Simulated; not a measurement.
Entries from a set of simulations; values are calculated unless marked as measured.

## LuBeB, from a guessed structure to a relaxed one

It takes space group P4/mmm (No. 123, tetragonal). Conventional cell: a = 3.560 Å, b = 3.560 Å, c = 3.624 Å, α = 90.00°, β = 90.00°, γ = 90.00°. Nearest to Lu lie 4 B at 2.52 Å. Nearest to B lie 2 Be at 1.81 Å and 4 Lu at 2.52 Å. Nearest to Be lie 2 B at 1.81 Å. Farther neighbours are not listed.

```
method               : DFT, PBE, plane-wave PAW, files of the set soft_1, scalar-relativistic, no spin, cell and ions relaxed at zero pressure; PAW set soft_1 (and 1 further level or step)
program              : unnamed code
settings of one run  : cutoff 420 eV, 8×8×8 k-mesh, Fermi-Dirac occupations, smearing width 0.05 eV, PAW set soft 1
cost                 : 2 runs, 13 s in all on 4 threads of Arm Neoverse V1, shared host (the runs of this entry)
notes                : Bands cross the Fermi level, so it is a metal or semimetal at this level. Spin-orbit coupling is left out, which can matter for elements this heavy.
space group, relaxed : P4/mmm
conventional cell    : a = 3.560, b = 3.560, c = 3.624 Å; α = 90.0°, β = 90.0°, γ = 90.0°
volume per atom      : 15.31 Å³ (guess 12.87)
```

LuBeB relaxes to P4/mmm with a = 3.560, b = 3.560 and c = 3.624 Å. The guessed volume was 16 % too small.

**LuBeB: relaxing a made-up structure**

It takes space group P4_2/mmc (No. 131, tetragonal). Conventional cell: a = 3.665 Å, b = 3.665 Å, c = 6.886 Å, α = 90.00°, β = 90.00°, γ = 90.00°. Nearest to Lu lie 4 B at 2.51 Å. Nearest to B lie 2 Be at 1.83 Å and 4 Lu at 2.51 Å. Nearest to Be lie 2 B at 1.83 Å. Farther neighbours are not listed.

```xyz
6
Lattice="3.6646 0.0000 0.0000 0.0000 3.6646 0.0000 0.0000 0.0000 6.8862" Properties=species:S:1:pos:R:3 pbc="T T T"
Lu    0.0000    0.0000    1.7215
Lu    0.0000    0.0000    5.1646
B     0.0000    1.8323    0.0000
B     1.8323    0.0000    3.4431
Be    1.8323    1.8323    3.4431
Be    1.8323    1.8323    0.0000
```

```
method               : DFT, PBE, plane-wave PAW, files of the set soft_1, scalar-relativistic, no spin, cell and ions relaxed at zero pressure; PAW set soft_1 (and 1 further level or step)
program              : unnamed code
settings of one run  : cutoff 420 eV, 8×8×4 k-mesh, Fermi-Dirac occupations, smearing width 0.05 eV, PAW set soft 1
cost                 : 2 runs, 30 s in all on 4 threads of Arm Neoverse V1, shared host (the runs of this entry)
notes                : Bands cross the Fermi level, so it is a metal or semimetal at this level. Spin-orbit coupling is left out, which can matter for elements this heavy.
space group, relaxed : P4_2/mmc
conventional cell    : a = 3.665, b = 3.665, c = 6.886 Å; α = 90.0°, β = 90.0°, γ = 90.0°
volume per atom      : 15.41 Å³ (guess 12.74)
```

LuBeB relaxes to P4_2/mmc with a = 3.665, b = 3.665 and c = 6.886 Å. The guessed volume was 17 % too small.

[Logs are printed without paths, hosts, clocks, repeated set-up lines and the standing remarks that a program may print on its own settings, such as how far it seeks lower states.]

[Hosts, paths, dates, database ids (printed as entryN), source tags and the programs' standing remarks are cut or masked in the printed files.]
